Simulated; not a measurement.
# Polarity and tunnelling in Ru/BeO/Pd, part 3 of 6

Both polarities of the barrier in Ru/BeO/Pd, relaxed and compared. The lower electrode is Ru hcp(0001), the upper one Pd fcc(111); the barrier is BeO wurtzite(0001) (whole bilayers). In the first transport cell, after relaxation, the nearest pair of electrode and barrier is Ru–O at 2.15 Å, along the normal, at the lower face and Pd–Be at 2.39 Å, along the normal, at the upper one. All share a net of side 2.71 Å, which strains the lower electrode by -0.4 %, the upper one by -2.7 % and the barrier by +0.0 %, against typed lattice constants near PBE's. The first steps treat the bulk electrodes alone.

PBE DFT, plane waves, PAW files (the session's first sound run).

So far. Step 4 (Relaxation, polarity O face on the lower electrode): The largest force component on a free atom ends at 0.0064 eV/Å. The work functions of the outer faces are 4.96 and 5.27 eV.

### 5. Transmission over a wide range of energy, polarity O face on the lower electrode, gap between the electrodes 11.64 Å

This step: PBE DFT, plane waves, PAW files; ballistic transmission by layer matching between semi-infinite leads.

System of this step: Ru/BeO/Pd. The cell holds 27 atoms: 11 Ru, 4 O, 4 Be and 8 Pd. Cell: a = 2.710 Å, b = 2.710 Å, c = 63.482 Å, α = 90.0°, β = 90.0°, γ = 120.0°. Regions: left electrode, 11 atoms (11 Ru); barrier, 8 atoms (4 O and 4 Be); right electrode, 8 atoms (8 Pd). Vacuum lies along c.

The relaxed core is set between ideal electrode layers (this cell holds 8 atomic planes between the electrodes; where that differs from the relaxed slab, whole periods were copied in or cut out without a new relaxation), which the solver continues as semi-infinite leads. A wide energy window on a coarse mesh (18×18) shows where the Fermi level lies against the barrier's bands; the projected density of states shows how far the metals' states reach in.

input.yaml

```yaml
crystal:
  lattice:
    - [2.71, 0.0, 0.0]
    - [-1.355, 2.3469288443, 0.0]
    - [0.0, 0.0, 63.4816920735]
  atoms:
    - { symbol: Ru, position: [0.33333333, 0.66666667, 0.1102680123] }
    - { symbol: Ru, position: [0.0, 0.0, 0.1441870464] }
    - { symbol: Ru, position: [0.33333333, 0.66666667, 0.1781060804] }
    - { symbol: Ru, position: [0.0, 0.0, 0.2120251145] }
    - { symbol: Ru, position: [0.33333333, 0.66666667, 0.2459441486] }
    - { symbol: Ru, position: [0.0, 0.0, 0.2798631827] }
    - { symbol: Ru, position: [0.33333333, 0.66666667, 0.3137822168] }
    - { symbol: Ru, position: [0.0, 0.0, 0.3477012509] }
    - { symbol: Ru, position: [0.33333333, 0.66666667, 0.381620285] }
    - { symbol: Ru, position: [0.0, 0.0, 0.4155393191] }
    - { symbol: Ru, position: [0.33333333, 0.66666667, 0.4480039893] }
    - { symbol: O, position: [0.33333333, 0.66666667, 0.4818035845] }
    - { symbol: Be, position: [0.66666667, 0.33333333, 0.4893613695] }
    - { symbol: O, position: [0.66666667, 0.33333333, 0.5161000093] }
    - { symbol: Be, position: [0.33333333, 0.66666667, 0.5242114194] }
    - { symbol: O, position: [0.33333333, 0.66666667, 0.5507952143] }
    - { symbol: Be, position: [0.66666667, 0.33333333, 0.5589032864] }
    - { symbol: O, position: [0.66666667, 0.33333333, 0.5855899629] }
    - { symbol: Be, position: [0.33333333, 0.66666667, 0.5936787186] }
    - { symbol: Pd, position: [0.33333333, 0.66666667, 0.6312945196] }
    - { symbol: Pd, position: [0.66666667, 0.33333333, 0.6687195947] }
    - { symbol: Pd, position: [0.0, 0.0, 0.7055549935] }
    - { symbol: Pd, position: [0.33333333, 0.66666667, 0.7423903924] }
    - { symbol: Pd, position: [0.66666667, 0.33333333, 0.7792257912] }
    - { symbol: Pd, position: [0.0, 0.0, 0.81606119] }
    - { symbol: Pd, position: [0.33333333, 0.66666667, 0.8528965889] }
    - { symbol: Pd, position: [0.66666667, 0.33333333, 0.8897319877] }
kpoints:
  mp_grid: { grid: [12, 12, 1] }
scf:
  occupations: { method: fermi_dirac, width: 0.1 }
  max_iter: 150
hamiltonian:
  xc: pbe
output:
  transmission:
    kmesh: [18, 18]
    e_range: [-2.5, 2.5]
    de: 0.1
    leads: [[4, 6], [23, 24]]
  dos: { projected: true, e_range: [-6, 5], de: 0.05 }
  write_potential: true
  write_density: true
  volumetric_format: npy
  elf: true
```

The run is started by

```console
$ dft run input.yaml --threads 4 --pin off --max-ram 12288MiB --backend cpu --events-out ev --progress --plain --runs-dir out
```

Numbers of over 12 decimals in the logs are rounded to 6 here.

The program printed:

```text
[...]
Crystal: 27 atoms, lattice volume = 403.755 Å³
Basis set: ecut = 420 eV, 7983 PW (Γ)
Bands: 212, of which v1, the nominal top of the filled ones, is band 176 counted from 1 (175 counted from 0)
Symmetry: 6 space group operations
[...]
k-points: 19 of 144 (time reversal used)
[...]
SCF iter   1: F=—  HF=-123099.218068 eV  |F-HF|=—  |Δ(HF+E_count)|=         —  Δρ=4.19e-2  dr2=1.06e3  ethr=1.77e-3  ⟨swp⟩=7.3  Hψ=16375  notcnv=0  defer=84
[...]
SCF iter  12: F=-123098.286772 eV  HF=-123098.286772 eV  |F-HF|=3.37e-8  |Δ(HF+E_count)|=   1.30e-9  Δρ=1.34e-6  dr2=3.60e-8  ethr=2.84e-11  ⟨swp⟩=2.5  Hψ=7613  notcnv=0
SCF 1 converged in 12 iterations: F = -123098.286772 eV  dr2 = 3.60e-8
[...]
transmission: 234 of 2331 steps passed
transmission: 467 of 2331 steps passed
[...]
transmission: 2331 of 2331 steps passed
WARN: The output density's exchange-correlation potential varies sharply where the density is thin. Do not read a vacuum level from v_tot or v_xc, or from such a field of the output density. On a cell that repeats whose density bears no net charge and no dipole along the vacuum's axis use v_es (v_loc + v_h of the components); under efield.dipole_correction with no amplitude use v_es + v_field, which holds any externa [...]
SCF converged after 12 iterations
Free energy (F): -123098.286772 eV
[...]
Internal energy: -123097.503195 eV  (E = F + TS)
E sigma→0 (E₀):  -123097.894984 eV
Entropy (-TS):   -0.783577 eV (-29.021 meV/atom)
Fermi energy:    14.706037 eV
[...]
--- Band table (eV; the first three rows and the last of 19) ---
  k-point 0: bands = [... 172 lower, 13.7032, 13.8144, 13.8144, 13.9917, 14.0262, 14.0262, 14.0561, 14.0561, ... 32 higher]
  k-point 1: bands = [... 172 lower, 13.6219, 13.6482, 13.7018, 13.8097, 13.8975, 13.9120, 13.9879, 14.0247, ... 32 higher]
  k-point 2: bands = [... 172 lower, 13.4687, 13.5025, 13.5884, 13.6173, 13.6863, 13.7816, 13.8799, 13.8915, ... 32 higher]
  k-point 18: bands = [... 172 lower, 14.4694, 14.9435, 15.3056, 15.4983, 15.6803, 15.6917, 15.7422, 15.7567, ... 32 higher]
--- Transmission ---
  basis      : 55 plane waves across, 63 finite elements along
  points     : 37, standing for a mesh of 18 x 18
  energies   : 51 from -2.500000 to 2.500000 eV about the Fermi level, 0.100000 eV apart; the leads are filled to 0.000000 eV, and channels, transmission and decay are at 0.000000 eV
  crystal 0  : Ru2, at the sites [4, 6], period 4.3065 Å, over 21.53 Å; its Hamiltonian steps by up to 48.8 meV: too much for a lead, lay more layers or, if its atoms are ordered, name the step of that order
    offset         : up to 0.0000 Å between an atom of the period and one for which it stands
    channels       : 1.413580e0 a spin
    conductance    : none, the energies end too early or step too widely for 300 K: set another output.transmission.e_range or a lower de, or, where they end at an eighth of basis.ecutwfc, a higher one
    slowest decay  : 0.0889 /Å at (0.2778, 0.1667)
  crystal 1  : Pd1, at the sites [23, 24], period 2.3384 Å, over 16.37 Å; its Hamiltonian steps by up to 4.5 meV
[...]
channels       : 9.197531e-1 a spin
[...]
slowest decay  : 0.0172 /Å at (0.2778, 0.1111)
  junction   : crystal 0 to crystal 1, 17.39 to 47.60 Å
    transmission   : 5.535885e-5 a spin
[...]
```

It took 2.5 min on 4 threads of Arm Neoverse V2, shared host; peak memory 3 GiB.

This step gave:

```
free energy                                         : -123098.2868 eV
Fermi energy                                        : 14.71 eV
level to which the leads are filled                 : 0 eV from the Fermi level
transmission at the Fermi level (a spin, zone mean) : 5.54e-5
channels of the lower lead                          : 1.414
channels of the upper lead                          : 0.9198
potential step in the lower lead                    : 48.8 meV
potential step in the upper lead                    : 4.5 meV
```

One spin. Table of transmission, zone mean by energy, zero at the Fermi level:

| energy (eV) | transmission, zone mean |
| --- | --- |
| -2.50 | 0.00245 |
| -2.30 | 0.00165 |
| -2.00 | 0.00172 |
| -1.80 | 0.00131 |
| -1.50 | 7.3e-4 |
| -1.40 | 0.00218 |
| -1.30 | 0.00121 |
| -1.10 | 3.4e-4 |
| -0.80 | 1.5e-4 |
| -0.60 | 2.7e-4 |
| -0.40 | 1.5e-4 |
| -0.10 | 7.0e-5 |
| 0.00 | 5.5e-5 |
| 0.10 | 4.0e-5 |
| 0.40 | 4.3e-5 |
| 0.60 | 4.7e-5 |
| 0.80 | 7.2e-5 |
| 1.10 | 9.7e-5 |
| 1.30 | 1.0e-4 |
| 1.50 | 1.1e-4 |
| 1.70 | 0.00139 |
| 1.80 | 1.6e-4 |
| 2.00 | 5.3e-5 |
| 2.30 | 6.7e-5 |
| 2.50 | 5.9e-5 |

One spin. Table of open channels, zone mean by energy, zero at the Fermi level:

```
energy (eV)  lower lead  upper lead
      -2.50        1.66        1.83
      -2.30        1.58        1.57
      -2.20        1.64        1.88
      -2.00        1.46        1.86
      -1.80        1.66        1.85
      -1.60        1.73        1.99
      -1.50        1.73        1.90
      -1.30        1.66        1.88
      -1.10        1.51        1.91
      -0.90        1.40        1.81
      -0.80        1.58        1.83
      -0.60        1.60        1.74
      -0.40        1.45        1.80
      -0.30        1.36        1.85
      -0.10        1.38        1.40
       0.00        1.41       0.920
       0.10        1.43       0.883
       0.30        1.45       0.457
       0.40        1.40       0.485
       0.60        1.45       0.519
       0.80        1.67       0.537
       0.90        1.75       0.574
       1.10        1.83       0.574
       1.30        1.94       0.602
       1.50        1.69       0.657
       1.60        1.61       0.694
       1.80        1.11       0.694
       2.00       0.574       0.694
       2.20       0.574       0.713
       2.30       0.648       0.713
       2.50       0.630       0.731
```

Transmission over k1 and k2. At 0.0000 eV from the Fermi level; zeros and values more than six decades under the largest are shown at that floor.

log10 of the mean of each cell; the least values stand at a floor. Values, 12 rows by 16 columns:
```
-4.4 -4.4 -4.4 -5.7 -8.2 -8.2 -5.7 -4.5 -4.4 -4.4 -5.2 -6.0 -6.5 -6.5 -6.0 -5.5
-5.0 -4.7 -4.8 -5.5 -5.4 -5.6 -5.6 -5.2 -4.7 -4.8 -5.2 -5.8 -6.8 -8.2 -8.2 -6.1
-5.9 -8.2 -5.6 -4.6 -4.5 -4.7 -4.7 -4.7 -4.4 -4.9 -6.1 -6.4 -6.1 -6.4 -7.4 -6.4
-5.6 -8.2 -5.9 -4.8 -4.9 -4.9 -4.6 -4.5 -4.8 -4.9 -4.9 -5.8 -6.6 -5.7 -5.9 -5.9
-4.5 -4.8 -5.6 -4.8 -4.9 -4.5 -4.2 -3.5 -3.5 -4.4 -4.8 -4.8 -5.1 -5.5 -4.7 -4.6
-4.3 -4.4 -4.5 -4.6 -4.6 -4.7 -4.2 -3.0 -2.4 -3.3 -4.3 -4.8 -4.5 -4.8 -4.3 -4.4
-4.4 -4.4 -4.6 -5.3 -4.8 -4.9 -4.6 -4.3 -3.2 -3.3 -4.2 -4.6 -4.8 -4.8 -5.6 -4.5
-5.1 -5.5 -5.3 -5.7 -6.2 -5.1 -4.8 -4.8 -4.4 -4.3 -4.3 -4.8 -4.8 -5.0 -6.1 -5.9
-5.9 -6.4 -6.9 -6.2 -6.2 -6.8 -5.8 -4.6 -4.7 -4.9 -5.0 -4.9 -4.5 -4.8 -5.9 -8.2
-5.6 -6.4 -8.2 -7.2 -6.3 -5.7 -5.6 -5.3 -4.7 -4.8 -5.0 -4.9 -4.7 -5.0 -5.8 -5.6
-4.6 -5.7 -6.4 -6.8 -6.8 -5.9 -5.0 -4.3 -4.3 -4.8 -6.1 -8.2 -8.2 -5.8 -4.3 -4.3
-4.3 -4.5 -5.1 -5.7 -6.0 -5.6 -5.0 -4.3 -4.4 -4.3 -5.0 -5.8 -6.1 -5.6 -4.7 -4.3
```
Columns: k1 (b1) from -0.5 to 0.444; rows upwards: k2 (b2) from -0.5 to 0.444.

Open channels of the lower lead over k1 and k2. At 0.0000 eV from the Fermi level.

Ten even steps from '_' (0.00) to '@' (3.00):
```
@@@@@@--______--@@@@@@--------------
--@@@@--________--@@@@--------------
------------------------------------
--____--************--____----------
--____--**************--____--------
--____--****************--____------
----__--******************--__------
@@@@----********@@@@********----@@@@
@@@@@@--********@@@@@@********--@@@@
@@@@@@----********@@@@********----@@
--------__--******************--__--
--------____--****************--____
----------____--**************--____
------------____--************--____
------------------------------------
----------------@@@@--________--@@@@
@@--------------@@@@@@--______--@@@@
@@@@------------@@@@@@------------@@
```
Columns: k1 (b1) from -0.5 to 0.444; rows upwards: k2 (b2) from -0.5 to 0.444.

Open channels of the upper lead over k1 and k2. At 0.0000 eV from the Fermi level.

Values, 12 rows by 16 columns, each cell a mean:
```
1.59 1.07 1.22 0.85 0.67 0.67 0.67 0.96 1.37 1.52 1.00 0.85 0.67 0.67 0.67 0.96
1.00 1.07 1.22 0.85 0.67 0.67 0.67 0.96 1.30 1.00 1.00 0.85 0.30 0.00 0.00 0.89
1.00 0.78 0.33 1.00 1.00 1.00 1.00 1.00 1.00 0.85 0.44 0.81 1.00 0.56 0.07 0.89
1.00 0.78 0.33 1.00 1.00 1.00 1.00 1.00 1.00 1.00 0.89 0.52 0.70 1.00 0.74 0.96
1.30 0.85 0.56 1.00 1.00 1.00 1.00 1.00 1.00 1.00 1.00 1.00 0.63 0.78 1.00 1.30
1.30 1.15 1.44 1.00 1.00 1.00 1.00 1.00 1.00 1.00 1.00 1.00 1.00 1.00 1.52 1.37
1.67 1.52 1.00 0.85 0.85 1.00 1.00 1.00 1.00 1.00 1.00 1.00 1.00 1.00 0.74 0.96
1.00 1.00 1.00 0.85 0.48 0.78 1.00 1.00 1.00 1.00 1.00 1.00 1.00 1.00 0.22 0.89
1.00 0.78 0.22 0.81 1.00 0.56 0.59 0.96 1.00 1.00 1.00 1.00 1.00 1.00 0.22 0.89
1.00 0.78 0.00 0.15 0.70 1.00 0.74 0.96 1.00 1.00 1.00 1.00 1.00 1.00 0.74 0.96
1.30 0.85 0.33 0.33 0.33 0.78 1.00 1.30 1.59 0.85 0.33 0.33 0.33 0.78 1.52 1.07
1.37 1.52 1.00 1.00 1.00 1.00 1.00 1.89 1.07 1.52 1.00 1.00 1.00 1.00 1.00 1.59
```
Columns: k1 (b1) from -0.5 to 0.444; rows upwards: k2 (b2) from -0.5 to 0.444.

Projected DOS an atom over height of the atomic layer and energy from the Fermi level. Layers: Ru Ru Ru Ru Ru Ru Ru Ru Ru Ru Ru O Be O Be O Be O Be Pd Pd Pd Pd Pd Pd Pd Pd; projections on atoms miss part of the total, and the computed bands can run out at the top of the range; a column is the mean of 2 neighbouring layers, the last of those left over.

Ten even steps from '_' (0.00 states/eV) to '@' (2.39 states/eV), each cell a mean:
```
____________________________
____________________________
____________________________
____________________________
..__________________________
..........__________________
--========::________________
**########--________________
++======++::________________
++--------::______..--------
==------::::______::@@%%%%@@
==--------::______--##**##@@
++==++++==::______++%%####@@
%%********==______==******@@
##********==______++%%%%%%@@
**##****##--______==%%%%%%##
--------==::..____--########
++++++++++==::..__--******++
==++++++======--::--%%##@@**
++========++::--::..######..
++********++::::--__......__
::++++++**==::::--__________
```
Columns: height of the atomic layer (Å) from 8.08 to 56.5 (not evenly spaced); rows upwards: energy from the Fermi level (eV) from -6 to 5.

Electrostatic potential energy in the ca plane at fractional y = 0.667, with atoms of Ru and O and Be and Pd within 0.2 Å of it. With pseudopotentials it is smooth inside the atoms' cores, unlike the true potential.

Values in eV, 5 rows by 16 columns, each cell a mean:
```
  9  15  13  16  10  13  13  16  17  14  16  -2   6   6  -2  16
 11  15  10  14  10  14  12  12  14   0  14   5  10  11   5  14
 -2  14 -15   1 -17  15  -2  -7   1 -31   6  15  16  16  15   5
 -7  13 -22  -4 -24  15  -7 -12  -2 -34   4  16  17  17  16   2
  9  15   5  12   5  15   9   8  11 -12  12  10  13  13   9  12
```
Columns run along c (16.0 Å, from fractional 0.49 to 0.74 of the cell; values clipped at the 3rd and 97th percentile), rows up along a (2.7 Å). Atoms in or near the plane, at fractional coordinates: Be at (0.52, 0.33), O at (0.55, 0.33), Be at (0.59, 0.33), Pd at (0.63, 0.33).

Valence density in the ca plane at fractional y = 0.667, with atoms of Ru and O and Be and Pd within 0.2 Å of it. It is the smooth field of the valence electrons, not physical close to the nuclei.

Ten even steps from '0' (0.10 × 1e0 e/Å³) to '9' (9.47 × 1e0 e/Å³), each cell a mean:
```
00000000011100000000000000000000000000000000
00000000011000000000000000000000000000000000
00011000000000011000000000000000000000000000
00145300000000255200122000000000122000000000
00389610000001599400265100000000265200000000
00389610000001599400265100000000265200000000
00156310000000365200132000000000132100000000
00011100000000011000000000000000000000000000
```
Columns run along c (16.0 Å, from fractional 0.36 to 0.61 of the cell), rows up along a (2.7 Å). Atoms in or near the plane, at fractional coordinates: Ru at (0.38, 0.33), Ru at (0.45, 0.33), O at (0.48, 0.33), Be at (0.52, 0.33), O at (0.55, 0.33), Be at (0.59, 0.33).

ELF in the ca plane at fractional y = 0.667, with atoms of Ru and O and Be and Pd within 0.2 Å of it. It is the smooth field of the valence electrons, not physical close to the nuclei.

Ten even steps from '0' (0.00) to '9' (0.83), each cell a mean:
```
34532333333234532333331012311378861012311368
24532333333234532333331012211378861012311368
23333334433323333334431258851257741257851247
32233357763332233367751599982124412699983024
33333376574333343475672786793000004995794000
33333376574333343475672785783000004995794000
33233357763333333367751599982023312799983013
33333334533333333345531268851157741368862147
```
Columns run along c (16.0 Å, from fractional 0.34 to 0.59 of the cell), rows up along a (2.7 Å). Atoms in or near the plane, at fractional coordinates: Ru at (0.38, 0.33), Ru at (0.45, 0.33), O at (0.48, 0.33), Be at (0.52, 0.33), O at (0.55, 0.33).

At the Fermi level the transmission is 5.5e-5, as a zone mean for one spin on this coarse mesh. At the Fermi level the layers of this cell's barrier hold from 1.6e-4 to 0.041 states an eV and atom. In the worse lead the potential repeats within 49 meV, which the program flags as too much for a lead, so G carries that doubt.

(Part 3 of 6 ends here.)

[Logs are printed without paths, hosts, clocks, repeated set-up lines and the standing remarks that a program may print on its own settings, such as how far it seeks lower states.]

[Hosts, paths, dates, database ids (printed as entryN), source tags and the programs' standing remarks are cut or masked in the printed files.]
